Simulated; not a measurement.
# Calculated records

### W2CS2 MXene monolayer in a perpendicular field

The cell holds 5 atoms: 2 S, 2 W and 1 C. Cell: a = 3.241 Å, b = 3.241 Å, c = 23.383 Å, α = 90.0°, β = 90.0°, γ = 120.0°. Vacuum lies along c.

```xyz
5
Lattice="3.2411 0.0000 0.0000 -1.6206 2.8069 0.0000 0.0000 0.0000 23.3829" Properties=species:S:1:pos:R:3
S     0.0000    1.8713    9.0000
W     1.6206    0.9356   10.6213
C     0.0000    0.0000   11.6915
W     0.0000    1.8713   12.7616
S     1.6206    0.9356   14.3829
```

```
method                                     : plane-wave DFT, PBE-D3(BJ), built-in PAW (set soft_1); PAW set soft_1 (and 1 further level or step)
program                                    : unnamed code
settings of one run                        : cutoff 420 eV, 18×18×1 k-mesh, smearing width 0.02585 eV, 1 layers, stack W2CS2 MXene monolayer, PAW set soft 1
cost                                       : 4 runs, 1.7 min in all on 2 threads of Arm Neoverse V2, shared host (the runs of this entry)
notes                                      : The program’s warnings: xc potential rough in thin density. The main runs have no spin polarisation; a magnetic state could lie lower and would change these results. Spin-orbit coupling is left out, which matters for the bands of elements this heavy. The MXene’s terminations sit over the metal atoms of its far layer; the site over carbon or nitrogen, which some compounds prefer, was not run.
gap without field                          : none
work function, upper face                  : 5.04 eV
equivalent conductor thickness, atoms held : 7.33 Å
```

The induced dipole equals that of a perfect conductor 7.33 Å thick, while the outer atoms lie 5.38 Å apart. There is no gap over 0.03 eV, with or without the field.

[Logs are printed without paths, hosts, clocks, repeated set-up lines and the standing remarks that a program may print on its own settings, such as how far it seeks lower states.]

[Hosts, paths, dates, database ids (printed as entryN), source tags and the programs' standing remarks are cut or masked in the printed files.]

[Maps of the electrostatic potential energy from the program leave out the sawtooth potential of an applied field or a dipole correction, so their vacuum need not be flat; planar profiles and work functions include it.]
